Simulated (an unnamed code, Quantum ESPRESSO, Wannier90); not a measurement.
# zigzag Sb chain, bond 2.75 Å, width 0.8 Å: Wannier functions and conductance, part 5 of 5

How many channels does the wire offer, and does a small Wannier basis get them right? The wire: zigzag Sb chain, bond 2.75 Å, width 0.8 Å.

Quantum ESPRESSO 7.5 and Wannier90 3.1.0; plane-wave DFT, LDA, GBRV ultrasoft pseudopotentials; cross-check by the unnamed code with PAW datasets.

So far. Step 2 (Self-consistent run): The run needed 13 iterations to bring the estimated error under 1e-07 Ry; the largest force on any atom, held or free, is 0.09 eV/Å. Step 6 (Wannier functions and transport): Bands and channels are those of the Wannier model: bands that were not projected, and all outside the frozen window, are missing or only approximate.

## 10. The same in the unnamed code

A second code with its own PAW datasets, on the same atoms.

Level of this step: plane-wave DFT, LDA, unnamed-code PAW (unnamed code).

The input, input.yaml:

```yaml
crystal:
  lattice:
    - [9.0, 0.0, 0.0]
    - [0.0, 8.0, 0.0]
    - [0.0, 0.0, 5.2621288468]
  atoms:
    - { symbol: Sb, position: [-0.0444444444, 0.0, 0.0] }
    - { symbol: Sb, position: [0.0444444444, 0.0, 0.5] }
kpoints:
  mp_grid: { grid: [1, 1, 12] }
hamiltonian:
  xc: lda
scf:
  occupations: { method: fermi_dirac, width: 0.05 }
  convergence: { dr2_threshold: 1.0e-08 }
output:
  transmission:
    leads: [[0, 0]]
    e_range: [-4.0, 2.0]
    de: 0.05
    kmesh: [1, 1]
    reduced_basis: true
```

The run is started by

```sh
$ dft run input.yaml --threads 2 --pin off --max-ram 4096MiB --backend cpu --events-out ev --progress --plain --runs-dir out
```

Numbers of over 12 decimals in the logs are rounded to 6 here.

Log:

```text
Engine: dft, aarch64-unknown-linux-gnu
Pseudopotentials: kind: paw
Pseudopotential: Sb, paw, valence charge 15, recommended cutoff 420 eV (normal), Sb.paw
Functional definition: SPW92
  exchange = slater_x
  correlation = pw_c
Crystal: 2 atoms, lattice volume = 378.873 Å³
Basis set: ecut = 420 eV, 7369 PW (Γ)
Bands: 19, of which v1, the nominal top of the filled ones, is band 15 counted from 1 (14 counted from 0)
Symmetry: 8 space group operations
Space group: Pmma (ITA 51), of the structure as read, at distance tolerance 7.2e-5 Å
k-points: 7 of 12
Non-local potential: Sb, projectors of the file, l = 0: 2, l = 1: 2, l = 2: 2, l = 3: 2
PAW form: soft (Blöchl's): semilocal exchange-correlation on the pseudo side does not see the compensation charge
PAW frozen core: Sb, regenerated for the run's functional, and the local potential with it (the file was generated under x = pbe(κ = 0.804, μ = 0.219515), c = pbe(β = 0.066725))
PAW one-centre angular grid: Sb, 590 points (default); XC on 64 Gauss nodes
Initial density: superposition of atomic densities (neutral atoms: chi_scale 0, normalization atom), corrected by the library's trained network
Initial wavefunctions: pseudopotential atomic-orbital guess
Functional: x = slater, c = lda
SCF iter   1: F=—  HF=-12668.756038 eV  |F-HF|=—  |Δ(HF+E_count)|=         —  Δρ=3.04e-3  dr2=2.65e-2  ethr=1.77e-3  ⟨swp⟩=7.9  Hψ=763  notcnv=0
preconditioner: auto → LDOS  [insulator: Δε(μ)=0.205 eV  Ē_g=7.072 eV  σ=0.050 eV  W_gap=0.58  n_scr=38 (ndim 8)  ℏωp=6.0 eV  f_vac=0.693  D(μ)=2.54/eV (n_scr^D=8)  ε∞_Penn≈1.7  β→1.0]
SCF iter   2: F=—  HF=-12668.753091 eV  |F-HF|=—  |Δ(HF+E_count)|=   2.95e-3  Δρ=1.40e-3  dr2=7.87e-3  ethr=8.83e-5  ⟨swp⟩=3.7  Hψ=344  notcnv=0
SCF iter   3: F=—  HF=-12668.750212 eV  |F-HF|=—  |Δ(HF+E_count)|=   2.88e-3  Δρ=3.26e-4  dr2=3.44e-4  ethr=2.62e-5  ⟨swp⟩=2.0  Hψ=265  notcnv=0
SCF iter   4: F=—  HF=-12668.750254 eV  |F-HF|=—  |Δ(HF+E_count)|=   4.27e-5  Δρ=1.08e-4  dr2=4.44e-5  ethr=1.15e-6  ⟨swp⟩=2.0  Hψ=258  notcnv=0
SCF iter   5: F=—  HF=-12668.750246 eV  |F-HF|=—  |Δ(HF+E_count)|=   8.45e-6  Δρ=2.60e-5  dr2=2.63e-6  ethr=1.48e-7  ⟨swp⟩=2.0  Hψ=237  notcnv=0
SCF iter   6: F=—  HF=-12668.750286 eV  |F-HF|=—  |Δ(HF+E_count)|=   4.00e-5  Δρ=5.53e-6  dr2=1.62e-7  ethr=8.78e-9  ⟨swp⟩=2.0  Hψ=240  notcnv=0
SCF iter   7: F=—  HF=-12668.750286 eV  |F-HF|=—  |Δ(HF+E_count)|=   5.32e-8  Δρ=1.19e-6  dr2=1.21e-8  ethr=5.38e-10  ⟨swp⟩=2.0  Hψ=152  notcnv=0
SCF iter   8: F=-12668.750286 eV  HF=-12668.750286 eV  |F-HF|=3.64e-11  |Δ(HF+E_count)|=  9.84e-10  Δρ=2.99e-7  dr2=4.23e-10  ethr=3.33e-11  ⟨swp⟩=5.4  Hψ=387  notcnv=0
SCF 1 converged in 8 iterations: F = -12668.750286 eV  dr2 = 4.23e-10
  greatest PAW one-centre occupation: 0.998 electrons in one spin orbital (limit 2), on the Sb atom at site 1 (counted from 0), in its partial waves of l = 2
transmission: 7 of 42 steps passed
transmission: 14 of 42 steps passed
[...]
transmission: 42 of 42 steps passed
SCF converged after 8 iterations
Free energy (F): -12668.750286 eV
Harris-Foulkes:  -12668.750286 eV  (|F-HF|=3.64e-11)
Internal energy: -12668.729094 eV  (E = F + TS)
E sigma→0 (E₀):  -12668.739690 eV
Entropy (-TS):   -0.021192 eV (-10.596 meV/atom)
Fermi energy:    -2.698152 eV
--- Per-component energies (eV) ---
  E_band       = -697.899842
  E_kinetic    = 413.512208
  E_local      = -7285.545180  (includes V_loc(G=0)·N_el)
  E_nonlocal   = 731.958610
  E_hartree    = 3310.473501
  E_xc         = -272.025055
  E_vxc        = -189.774610  (∫ρ·V_xc dr)
  E_paw        = -8852.282352  (= ΣΔE_a)
  E_vpaw       = -988.996752  (= ΣTr[D̂ρ^β])
  E_aug_tail   = -0.000004  (compensation charges beyond the density's cutoff)
  E_ewald      = -715.938468
  E_core_change = 1.117647  (= ΣΔE_core)
  E_smearing   = -0.021192  (= −TS)
  E_closure    = -0.000000  (closes the sum)
  Σ components = -12668.750286   (vs F -12668.750286, Δ=0.00e0)
--- Band table (eV; the first three rows and the last of 7) ---
  k-point 0: bands = [... 11 lower, -8.6960, -6.4059, -4.3972, -3.8951, -1.5307, -0.8670, 1.0006, 2.1397]
  k-point 1: bands = [... 11 lower, -8.9588, -6.1563, -4.3590, -3.7646, -1.6469, -0.9831, 0.9858, 2.0046]
  k-point 2: bands = [... 11 lower, -9.5224, -5.6558, -4.2452, -3.3514, -1.9619, -1.2935, 0.9980, 2.0098]
  k-point 6: bands = [... 11 lower, -11.8040, -3.8482, -3.8482, -3.0872, -3.0872, 0.6194, 0.6194, 2.0382]
--- Transmission ---
  basis      : 629 plane waves across, 7 finite elements along
  points     : 1, standing for a mesh of 1 x 1
  energies   : 121 from -4.000000 to 2.000000 eV about the Fermi level, 0.050000 eV apart; the leads are filled to 0.000000 eV, and channels, transmission and decay are at 0.000000 eV
  crystal 0  : Sb2, at the sites [0, 0], period 5.2621 Å: whole cells are its period
    offset         : up to 0.0000 Å between an atom of the period and one for which it stands
    channels       : 3.000000e0 a spin
    conductance    : none, the energies end too early or step too widely for 300 K: set another output.transmission.e_range or a lower de, or, where they end at an eighth of basis.ecutwfc, a higher one
```

Elapsed: 29 s, on 2 threads of Arm Neoverse V2, shared host; peak memory 0.56 GiB; 57 s of CPU time.

This step gave:

| Item | Value |
| --- | --- |
| free energy | -12668.7503 eV |
| energy at zero smearing | -12668.7397 eV |
| smearing term TS | 0.02119 eV |
| Fermi energy | -2.698 eV |
| symmetry operations | 8 |
| lead channels at the Fermi level, one spin | 3 |

Per spin. The open channels by energy, zero at the Fermi level:

```
energy (eV)  open channels
     -3.800              0
     -3.600              1
     -3.400              1
     -3.200              1
     -3.000              1
     -2.800              1
     -2.600              1
     -2.400              1
     -2.200              1
     -2.000              1
     -1.800              1
     -1.600              2
     -1.400              2
     -1.200              2
     -1.000              3
     -0.800              3
     -0.600              3
     -0.400              3
     -0.200              3
      0.000              3
      0.200              3
      0.400              3
      0.600              3
      0.800              3
      1.000              3
      1.200              2
      1.400              2
      1.600              2
      1.800              2
      2.000              1
```

## 11. Worked from the printed numbers

3 channels × 77.48 µS = 232 µS, a two-terminal resistance of 12.906/3 = 4.30 kΩ whatever the wire's length, as long as nothing scatters.

## 12. Summary of results

```yaml
open_channels_at_the_fermi_level_per_spin: 3
total_spread: 15.4 Å²
gauge_invariant_spread: 13.0 Å²
largest_band_misfit_in_the_frozen_window: 0.0138 eV
channels_at_the_fermi_level_by_dft: 3
```

**Reading.** The wire offers 3 channels per spin at the Fermi level. Between -4 and 1.5 eV the channel count from Wannier functions equals that from the unnamed code's layer matching at 96 % of the energies; outside the frozen window the Wannier bands are not held to the plane-wave ones. Each plane-wave level in the frozen window has a Wannier level within 0.02 eV; this test doesn't see extra bands that a model may add. The wire is perfect, so the conductance only counts bands: each channel, with its partner of the other spin, carries G₀ = 2e²/h. It was run without spin polarisation, which was not tested. Spin-orbit coupling is left out; depending on the atoms that carry the levels of interest, it can split and shift them by tens to hundreds of meV.

[Logs are printed without paths, hosts, clocks, repeated set-up lines and the standing remarks that a program may print on its own settings, such as how far it seeks lower states.]

[Hosts, paths, dates, database ids (printed as entryN), source tags and the programs' standing remarks are cut or masked in the printed files.]

[Maps of the electrostatic potential energy from the unnamed code leave out the sawtooth potential of an applied field or a dipole correction, so their vacuum need not be flat; planar profiles and work functions include it.]
